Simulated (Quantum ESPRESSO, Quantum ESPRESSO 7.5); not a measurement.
# puckered SnSe, 1 layer: a series in biaxial strain

What law, if any, do the results for puckered SnSe, 1 layer follow against biaxial strain?

Program: Quantum ESPRESSO 7.5. Level of theory: plane-wave DFT, PBE, GBRV ultrasoft pseudopotentials. Results are calculated unless marked as measured.

Most raw output is cut from this account.

## (1) Set-up

The cell holds 4 atoms: 2 Sn and 2 Se. Its edges and angles: a = 4.400 Å, b = 4.290 Å, c = 17.794 Å, α = 90.0°, β = 90.0°, γ = 90.0°. It derives from SnSe. Vacuum lies along c.

Structure file:

```cif
data_structure
_symmetry_space_group_name_H-M 'P 1'
_symmetry_Int_Tables_number 1
_cell_length_a 4.4000
_cell_length_b 4.2900
_cell_length_c 17.7936
_cell_angle_alpha 90.000
_cell_angle_beta 90.000
_cell_angle_gamma 90.000
_cell_volume 335.87
loop_
_atom_site_label
_atom_site_type_symbol
_atom_site_fract_x
_atom_site_fract_y
_atom_site_fract_z
_atom_site_occupancy
Sn1 Sn 0.06000 0.00000 0.42150 1
Se2 Se 0.44000 0.50000 0.42712 1
Se3 Se 0.94000 0.00000 0.57288 1
Sn4 Sn 0.56000 0.50000 0.57850 1
```

Set-up: Cell and atoms are first relaxed; each strained cell is then held and the atoms relax in it. A periodic run with 15 Å of vacuum in the starting cell gives the vacuum levels, and bands follow along a path.

Members -2, -1, 0, 1 and 2 took the same steps and show in the table alone.

## (2) Relaxing cell and ions of the reference

What the set-up leaves free in this member is relaxed.

The input, ref.relax.in:

```
&control
  prefix = 'ref.relax'
  outdir = './out'
  pseudo_dir = './pseudo'
  nstep = 80
  forc_conv_thr = 0.0004
  calculation = 'vc-relax'
  etot_conv_thr = 1e-06
/
&system
  ibrav = 0
  nat = 4
  ntyp = 2
  ecutwfc = 50
  ecutrho = 250
  occupations = 'smearing'
  smearing = 'fd'
  degauss = 0.004
/
&electrons
  conv_thr = 1e-09
  mixing_beta = 0.4
  electron_maxstep = 120
  mixing_mode = 'plain'
/
&ions
/
&cell
  cell_dofree = '2Dxy'
  press_conv_thr = 0.3
/
ATOMIC_SPECIES
  Sn  118.7100  sn_pbe_v1.4.uspp.F.UPF
  Se  78.9710  se_pbe_v1.uspp.F.UPF
CELL_PARAMETERS angstrom
  4.40000000000000 0.00000000000000 0.00000000000000
  0.00000000000000 4.29000000000000 0.00000000000000
  0.00000000000000 0.00000000000000 17.79360000000000
ATOMIC_POSITIONS crystal
  Sn  0.060000000000 0.000000000000 0.421499865120
  Se  0.440000000000 0.500000000000 0.427119863322
  Se  0.940000000000 0.000000000000 0.572880136678
  Sn  0.560000000000 0.500000000000 0.578500134880
K_POINTS automatic
  8 8 1 0 0 0
```

Run with:

```bash
OMP_NUM_THREADS=1 mpirun -n 4 pw.x -nk 4 -in ref.relax.in > ref.relax.out
```

Wall time 28 min (4 MPI ranks of Arm Neoverse V1, shared host); peak memory 1.1 GiB.

The steps of the relaxation (22 of 25):

```
step  energy less that of the first step (eV)  largest force (eV/Å)  volume (Å³)
   1                                   0.0000                0.7774       335.87
   2                                  -0.0487                0.6253       336.92
   3                                  -0.0898                0.4750       337.91
   4                                  -0.1309                0.2829       339.14
   6                                  -0.1600                0.0780       340.17
   7                                  -0.1640                0.0657       339.32
   8                                  -0.1698                0.0489       337.11
   9                                  -0.1756                0.0863       333.53
  10                                  -0.1784                0.1023       330.62
  11                                  -0.1800                0.0933       329.21
  12                                  -0.1818                0.0598       328.30
  14                                  -0.1825                0.0246       328.77
  15                                  -0.1829                0.0413       328.78
  16                                  -0.1832                0.0533       328.49
  17                                  -0.1837                0.0598       327.95
  18                                  -0.1843                0.0546       327.36
  19                                  -0.1851                0.0333       326.91
  20                                  -0.1855                0.0160       327.02
  22                                  -0.1858                0.0088       327.73
  23                                  -0.1859                0.0068       327.81
  24                                  -0.1859                0.0049       327.74
  25                                  -0.1675                0.0048       327.74
```

```
cell as run  before  after  change
      a (Å)   4.400  4.320  -1.8 %
      b (Å)   4.290  4.263  -0.6 %
```

The atoms that moved most (Å, along periodic axes as changes of fractional coordinates times the final cell, across vacuum about the mean position):

```
atom      dx     dy      dz  length
 Se2   0.187  0.000  -0.056   0.195
 Se3   0.187  0.000   0.056   0.195
 Sn1  -0.187  0.000   0.025   0.189
 Sn4  -0.187  0.000  -0.025   0.189
```

 The last row is no step: it is a fresh SCF in the final cell with a new plane-wave basis, +18 meV from the row before, a sign that the cell is biased by the basis (Pulay stress).

This step gave:

| Item | Value |
| --- | --- |
| free energy | -5521.3098 eV |
| Fermi energy | 0.2123 eV |

## (3) Relaxation with pw.x, -4 %

The input, m0.relax.in:

```
&control
  prefix = 'm0.relax'
  outdir = './out'
  pseudo_dir = './pseudo'
  nstep = 40
  forc_conv_thr = 0.0003
  calculation = 'relax'
  tstress = .true.
/
&system
  ibrav = 0
  nat = 4
  ntyp = 2
  ecutwfc = 50
  ecutrho = 250
  occupations = 'smearing'
  smearing = 'fd'
  degauss = 0.002
/
&electrons
  conv_thr = 1e-09
  mixing_beta = 0.4
  electron_maxstep = 120
  mixing_mode = 'plain'
/
&ions
/
ATOMIC_SPECIES
  Sn  118.7100  sn_pbe_v1.4.uspp.F.UPF
  Se  78.9710  se_pbe_v1.uspp.F.UPF
CELL_PARAMETERS angstrom
  4.14731137632000 0.00000000000000 0.00000000000000
  0.00000000000000 4.09295430240000 0.00000000000000
  0.00000000000000 0.00000000000000 17.79360000000000
ATOMIC_POSITIONS crystal
  Sn  0.016648836500 0.000000000000 0.422892239200
  Se  0.483351163500 0.500000000000 0.423994904900
  Se  0.983351163500 0.000000000000 0.576005095100
  Sn  0.516648836500 0.500000000000 0.577107760800
K_POINTS automatic
  8 8 1 0 0 0
```

Run with:

```bash
OMP_NUM_THREADS=1 mpirun -n 4 pw.x -nk 4 -in m0.relax.in > m0.relax.out
```

The job ended after 20 min (4 MPI ranks; peak memory 0.98 GiB).

Relaxation path:

```
step  energy less that of the first step (eV)  largest force (eV/Å)
   1                                   0.0000                0.2771
   2                                  -0.0047                0.2410
   3                                  -0.0090                0.2038
   4                                  -0.0143                0.1539
   5                                  -0.0197                0.0944
   6                                  -0.0232                0.0955
   7                                  -0.0240                0.0979
   8                                  -0.0251                0.0933
   9                                  -0.0266                0.0776
  10                                  -0.0280                0.0425
  11                                  -0.0283                0.0232
  12                                  -0.0283                0.0156
  13                                  -0.0284                0.0192
  14                                  -0.0284                0.0209
  15                                  -0.0285                0.0218
  16                                  -0.0286                0.0217
  17                                  -0.0287                0.0208
  18                                  -0.0289                0.0184
  19                                  -0.0292                0.0129
  20                                  -0.0293                0.0057
```

The atoms that moved most (Å):

```
atom      dx     dy      dz  length
 Sn1  -0.066  0.000  -0.079   0.103
 Sn4  -0.066  0.000   0.079   0.103
 Se3   0.066  0.000  -0.044   0.080
 Se2   0.066  0.000   0.044   0.080
```

The relaxed structure:

```xyz
4
Lattice="4.1473 0.0000 0.0000 0.0000 4.0930 0.0000 0.0000 0.0000 17.7936" Properties=species:S:1:pos:R:3
Sn    0.0029    0.0000    7.4454
Se    2.0708    2.0465    7.5887
Se    4.1444    0.0000   10.2049
Sn    2.0765    2.0465   10.3482
```

The relaxation lowers the energy by 7 meV an atom.

This step gave:

| Quantity | Value |
| --- | --- |
| free energy | -5521.1062 eV |
| Fermi energy | 0.8129 eV |

## (4) SCF with pw.x, -4 %

The self-consistent run of this member.

The input, m0.scf.in:

```
&control
  prefix = 'm0.scf'
  outdir = './out'
  pseudo_dir = './pseudo'
  calculation = 'scf'
  tprnfor = .true.
/
&system
  ibrav = 0
  nat = 4
  ntyp = 2
  ecutwfc = 40
  ecutrho = 200
  occupations = 'smearing'
  smearing = 'fd'
  degauss = 0.002
  nbnd = 24
/
&electrons
  conv_thr = 1e-09
  mixing_beta = 0.4
  electron_maxstep = 120
  mixing_mode = 'plain'
/
ATOMIC_SPECIES
  Sn  118.7100  sn_pbe_v1.4.uspp.F.UPF
  Se  78.9710  se_pbe_v1.uspp.F.UPF
CELL_PARAMETERS angstrom
  4.14731137632000 0.00000000000000 0.00000000000000
  0.00000000000000 4.09295430240000 0.00000000000000
  0.00000000000000 0.00000000000000 17.79360000000000
ATOMIC_POSITIONS crystal
  Sn  0.000696690100 0.000000000000 0.418431755800
  Se  0.499303309900 0.500000000000 0.426482251300
  Se  0.999303309900 0.000000000000 0.573517748700
  Sn  0.500696690100 0.500000000000 0.581568244200
K_POINTS automatic
  8 8 1 0 0 0
```

Run with:

```bash
OMP_NUM_THREADS=1 mpirun -n 4 pw.x -nk 4 -in m0.scf.in > m0.scf.out
```

It took 42 s on 4 MPI ranks; peak memory 0.72 GiB; 2.8 min of CPU time.

Numbers from this step:

| Property | Result |
| --- | --- |
| free energy | -5520.9335 eV |
| valence top, on the run's zero | 0.4102 eV |
| conduction bottom, on the run's zero | 1.236 eV |
| gap by band count | 0.8253 eV |

## (5) Potential by pp.x, -4 %

plot_num = 11 writes the bare and Hartree potential, from which vacuum levels or, in a crystal, the mean potential are read.

The input, m0.pot.in:

```
&inputpp
  prefix = 'm0.scf'
  outdir = './out'
  filplot = 'm0.pot.dat'
  plot_num = 11
/
```

Run with:

```bash
OMP_NUM_THREADS=1 mpirun -n 4 pp.x -in m0.pot.in > m0.pot.out
```

The job ended after 1.1 s (4 MPI ranks; peak memory 0.11 GiB).

Read from the output:

- slope of the potential above: 1.14e-4 eV/Å
- upper vacuum line continued to the top atoms, over the valence top: 3.883 eV
- slope of the potential below: -9.93e-5 eV/Å
- lower vacuum line continued to the bottom atoms, over the valence top: 3.883 eV
- vacuum level at the upper face over the valence top of the mesh: 3.884 eV
- vacuum level at the lower face over the valence top of the mesh: 3.884 eV

Electrostatic potential energy of an electron; zero at the highest filled level of the SCF mesh. Potential energy, planar mean against z:

```
z (Å)  potential energy, planar mean (eV)
    0                                3.88
    1                                3.88
    2                                3.88
    3                                3.88
    4                                3.88
    5                                3.83
    6                                2.99
    7                               -9.14
    8                               -10.9
    9                                1.61
   10                               -15.8
   11                               -4.37
   12                                3.38
   13                                3.85
   14                                3.88
   15                                3.88
   16                                3.88
   17                                3.88
```

## (6) Bands along a path, -4 %

Bands along a path place the edges.

m0.bands.in is the input of step 4 with these lines changed:

```diff
@@ -1,7 +1,6 @@
 &control
-  prefix = 'm0.scf'
+  prefix = 'm0.bands'
   outdir = './out'
   pseudo_dir = './pseudo'
-  calculation = 'scf'
-  tprnfor = .true.
+  calculation = 'bands'
 /
@@ -16,6 +15,6 @@
   degauss = 0.002
-  nbnd = 24
+  nbnd = 26
 /
 &electrons
-  conv_thr = 1e-09
+  conv_thr = 1e-07
   mixing_beta = 0.4
@@ -36,3 +35,8 @@
   Sn  0.500696690100 0.500000000000 0.581568244200
-K_POINTS automatic
-  8 8 1 0 0 0
+K_POINTS crystal_b
+5
+  0.0000000000 0.0000000000 0.0000000000 12
+  0.5000000000 0.0000000000 0.0000000000 12
+  0.5000000000 0.5000000000 0.0000000000 12
+  0.0000000000 0.5000000000 0.0000000000 12
+  0.0000000000 0.0000000000 0.0000000000 1
```

Run with:

```bash
cp -r out/m0.scf.save out/m0.bands.save
cp out/m0.scf.xml out/m0.bands.xml
OMP_NUM_THREADS=1 mpirun -n 4 pw.x -nk 4 -in m0.bands.in > m0.bands.out
```

The job ended after 78 s (4 MPI ranks; peak memory 0.42 GiB; 5.2 min of CPU time).

Numbers from this step:

| Property | Result |
| --- | --- |
| valence top, on the run's zero | 0.5426 eV |
| conduction bottom, on the run's zero | 1.106 eV |
| gap by band count | 0.5629 eV |

Band numbers count within the set of bands kept for display. The electronic bands at the labelled points (eV, zero at the highest filled level of the SCF mesh; v1 is the highest filled band, c1 the lowest empty one):

```
  point     v4     v3     v2     v1    c1    c2    c3    c4
      Γ  -3.53  -2.50  -2.37  -0.75  0.83  3.18  3.31  4.19
halfway  -2.71  -1.99  -0.96  -0.95  1.02  2.20  2.75  3.58
      X  -1.93  -1.93  -0.33  -0.33  1.32  1.32  1.79  1.79
halfway  -2.84  -2.84  -2.07  -2.07  2.19  2.19  3.67  3.67
      S  -4.24  -4.24  -2.21  -2.21  2.95  2.95  4.06  4.06
halfway  -2.85  -2.85  -2.09  -2.09  2.20  2.20  3.52  3.52
      Y  -2.01  -2.01  -0.42  -0.42  1.18  1.18  1.67  1.67
halfway  -2.72  -2.10  -0.98  -0.96  1.03  2.13  2.68  3.51
      Γ  -3.53  -2.50  -2.37  -0.75  0.83  3.18  3.31  4.19
```

Along this path the valence top lies near X and the conduction bottom near Y.

## (7) Relaxing the ions, -3 %

The input, m1.relax.in:

```
&control
  prefix = 'm1.relax'
  outdir = './out'
  pseudo_dir = './pseudo'
  nstep = 40
  forc_conv_thr = 0.0003
  calculation = 'relax'
  tstress = .true.
/
&system
  ibrav = 0
  nat = 4
  ntyp = 2
  ecutwfc = 50
  ecutrho = 250
  occupations = 'smearing'
  smearing = 'fd'
  degauss = 0.002
/
&electrons
  conv_thr = 1e-09
  mixing_beta = 0.4
  electron_maxstep = 120
  mixing_mode = 'plain'
/
&ions
/
ATOMIC_SPECIES
  Sn  118.7100  sn_pbe_v1.4.uspp.F.UPF
  Se  78.9710  se_pbe_v1.uspp.F.UPF
CELL_PARAMETERS angstrom
  4.19051253649000 0.00000000000000 0.00000000000000
  0.00000000000000 4.13558924305000 0.00000000000000
  0.00000000000000 0.00000000000000 17.79360000000000
ATOMIC_POSITIONS crystal
  Sn  0.016648836500 0.000000000000 0.422892239200
  Se  0.483351163500 0.500000000000 0.423994904900
  Se  0.983351163500 0.000000000000 0.576005095100
  Sn  0.516648836500 0.500000000000 0.577107760800
K_POINTS automatic
  8 8 1 0 0 0
```

Run with:

```bash
OMP_NUM_THREADS=1 mpirun -n 4 pw.x -nk 4 -in m1.relax.in > m1.relax.out
```

Elapsed: 12 min, on 4 MPI ranks; peak memory 1 GiB.

Step by step:

```
step  energy less that of the first step (eV)  largest force (eV/Å)
   1                                   0.0000                0.2015
   2                                  -0.0025                0.1774
   3                                  -0.0048                0.1503
   4                                  -0.0077                0.1156
   5                                  -0.0107                0.0751
   6                                  -0.0130                0.0796
   7                                  -0.0137                0.0837
   8                                  -0.0146                0.0819
   9                                  -0.0159                0.0704
  10                                  -0.0173                0.0418
  11                                  -0.0177                0.0137
  12                                  -0.0178                0.0073
```

The atoms that moved most (Å):

```
atom      dx     dy      dz  length
 Sn4  -0.073  0.000   0.033   0.080
 Sn1  -0.073  0.000  -0.033   0.080
 Se3   0.073  0.000  -0.005   0.073
 Se2   0.073  0.000   0.005   0.073
```

Final coordinates:

```xyz
4
Lattice="4.1905 0.0000 0.0000 0.0000 4.1356 0.0000 0.0000 0.0000 17.7936" Properties=species:S:1:pos:R:3
Sn   -0.0029    0.0000    7.4913
Se    2.0982    2.0678    7.5491
Se    4.1934    0.0000   10.2445
Sn    2.0924    2.0678   10.3023
```

The relaxation lowers the energy by 4 meV an atom.

This step gave:

| Quantity | Value |
| --- | --- |
| free energy | -5521.1891 eV |
| Fermi energy | 0.7024 eV |

## (8) Ground state, -3 %

The input, m1.scf.in:

```
&control
  prefix = 'm1.scf'
  outdir = './out'
  pseudo_dir = './pseudo'
  calculation = 'scf'
  tprnfor = .true.
/
&system
  ibrav = 0
  nat = 4
  ntyp = 2
  ecutwfc = 40
  ecutrho = 200
  occupations = 'smearing'
  smearing = 'fd'
  degauss = 0.002
  nbnd = 24
/
&electrons
  conv_thr = 1e-09
  mixing_beta = 0.4
  electron_maxstep = 120
  mixing_mode = 'plain'
/
ATOMIC_SPECIES
  Sn  118.7100  sn_pbe_v1.4.uspp.F.UPF
  Se  78.9710  se_pbe_v1.uspp.F.UPF
CELL_PARAMETERS angstrom
  4.19051253649000 0.00000000000000 0.00000000000000
  0.00000000000000 4.13558924305000 0.00000000000000
  0.00000000000000 0.00000000000000 17.79360000000000
ATOMIC_POSITIONS crystal
  Sn  -0.000692172600 0.000000000000 0.421011496200
  Se  0.500692172600 0.500000000000 0.424259405000
  Se  1.000692172600 0.000000000000 0.575740595000
  Sn  0.499307827400 0.500000000000 0.578988503800
K_POINTS automatic
  8 8 1 0 0 0
```

Run with:

```bash
OMP_NUM_THREADS=1 mpirun -n 4 pw.x -nk 4 -in m1.scf.in > m1.scf.out
```

It took 46 s on 4 MPI ranks; peak memory 0.54 GiB; 3 min of CPU time.

This step gave:

- free energy: -5521.0164 eV
- Fermi energy: 0.7023 eV
- valence top, on the run's zero: 0.2515 eV
- conduction bottom, on the run's zero: 1.152 eV
- gap by band count: 0.9004 eV

## (9) Relaxing the ions, 3 %

The input, m7.relax.in:

```
&control
  prefix = 'm7.relax'
  outdir = './out'
  pseudo_dir = './pseudo'
  nstep = 40
  forc_conv_thr = 0.0003
  calculation = 'relax'
  tstress = .true.
/
&system
  ibrav = 0
  nat = 4
  ntyp = 2
  ecutwfc = 50
  ecutrho = 250
  occupations = 'smearing'
  smearing = 'fd'
  degauss = 0.002
/
&electrons
  conv_thr = 1e-09
  mixing_beta = 0.4
  electron_maxstep = 120
  mixing_mode = 'plain'
/
&ions
/
ATOMIC_SPECIES
  Sn  118.7100  sn_pbe_v1.4.uspp.F.UPF
  Se  78.9710  se_pbe_v1.uspp.F.UPF
CELL_PARAMETERS angstrom
  4.44971949751000 0.00000000000000 0.00000000000000
  0.00000000000000 4.39139888695000 0.00000000000000
  0.00000000000000 0.00000000000000 17.79360000000000
ATOMIC_POSITIONS crystal
  Sn  0.016648836500 0.000000000000 0.422892239200
  Se  0.483351163500 0.500000000000 0.423994904900
  Se  0.983351163500 0.000000000000 0.576005095100
  Sn  0.516648836500 0.500000000000 0.577107760800
K_POINTS automatic
  8 8 1 0 0 0
```

Run with:

```bash
OMP_NUM_THREADS=1 mpirun -n 4 pw.x -nk 4 -in m7.relax.in > m7.relax.out
```

It took 19 min on 4 MPI ranks; peak memory 1.1 GiB; 75 min of CPU time.

The steps of the relaxation:

```
step  energy less that of the first step (eV)  largest force (eV/Å)
   1                                   0.0000                0.1695
   2                                  -0.0018                0.1474
   3                                  -0.0036                0.1270
   4                                  -0.0058                0.1020
   5                                  -0.0083                0.0863
   6                                  -0.0107                0.1089
   7                                  -0.0124                0.1464
   8                                  -0.0148                0.1719
   9                                  -0.0179                0.1611
  10                                  -0.0210                0.0916
  11                                  -0.0221                0.0254
  12                                  -0.0221                0.0254
  13                                  -0.0222                0.0293
  14                                  -0.0223                0.0314
  15                                  -0.0225                0.0307
  16                                  -0.0227                0.0244
  17                                  -0.0228                0.0121
  18                                  -0.0228                0.0063
```

The atoms that moved most (Å):

```
atom      dx     dy      dz  length
 Se2  -0.080  0.000   0.024   0.083
 Se3  -0.080  0.000  -0.024   0.083
 Sn4   0.080  0.000   0.000   0.080
 Sn1   0.080  0.000   0.000   0.080
```

The relaxation lowers the energy by 6 meV an atom.

This step gave:

| Quantity | Value |
| --- | --- |
| free energy | -5521.2997 eV |
| Fermi energy | -0.2407 eV |

## (10) Self-consistent run, 3 %

The input, m7.scf.in:

```
&control
  prefix = 'm7.scf'
  outdir = './out'
  pseudo_dir = './pseudo'
  calculation = 'scf'
  tprnfor = .true.
/
&system
  ibrav = 0
  nat = 4
  ntyp = 2
  ecutwfc = 40
  ecutrho = 200
  occupations = 'smearing'
  smearing = 'fd'
  degauss = 0.002
  nbnd = 24
/
&electrons
  conv_thr = 1e-09
  mixing_beta = 0.4
  electron_maxstep = 120
  mixing_mode = 'plain'
/
ATOMIC_SPECIES
  Sn  118.7100  sn_pbe_v1.4.uspp.F.UPF
  Se  78.9710  se_pbe_v1.uspp.F.UPF
CELL_PARAMETERS angstrom
  4.44971949751000 0.00000000000000 0.00000000000000
  0.00000000000000 4.39139888695000 0.00000000000000
  0.00000000000000 0.00000000000000 17.79360000000000
ATOMIC_POSITIONS crystal
  Sn  0.034601910200 0.000000000000 0.422876818000
  Se  0.465398089800 0.500000000000 0.425336119400
  Se  0.965398089800 0.000000000000 0.574663880600
  Sn  0.534601910200 0.500000000000 0.577123182000
K_POINTS automatic
  8 8 1 0 0 0
```

Run with:

```bash
OMP_NUM_THREADS=1 mpirun -n 4 pw.x -nk 4 -in m7.scf.in > m7.scf.out
```

Run time: 54 s. Hardware: 4 MPI ranks; peak memory 0.6 GiB.

This step gave:

| Quantity | Value |
| --- | --- |
| free energy | -5521.1271 eV |
| Fermi energy | -0.2388 eV |
| valence top, on the run's zero | -0.8527 eV |
| conduction bottom, on the run's zero | 0.3399 eV |
| gap by band count | 1.193 eV |

[end of part 1 of 2]

[Logs are printed without paths, hosts, clocks, repeated set-up lines and the standing remarks that a program may print on its own settings, such as how far it seeks lower states.]

[Hosts, paths, dates, database ids (printed as entryN), source tags and the programs' standing remarks are cut or masked in the printed files.]

[Maps of the electrostatic potential energy from the unnamed code leave out the sawtooth potential of an applied field or a dipole correction, so their vacuum need not be flat; planar profiles and work functions include it.]
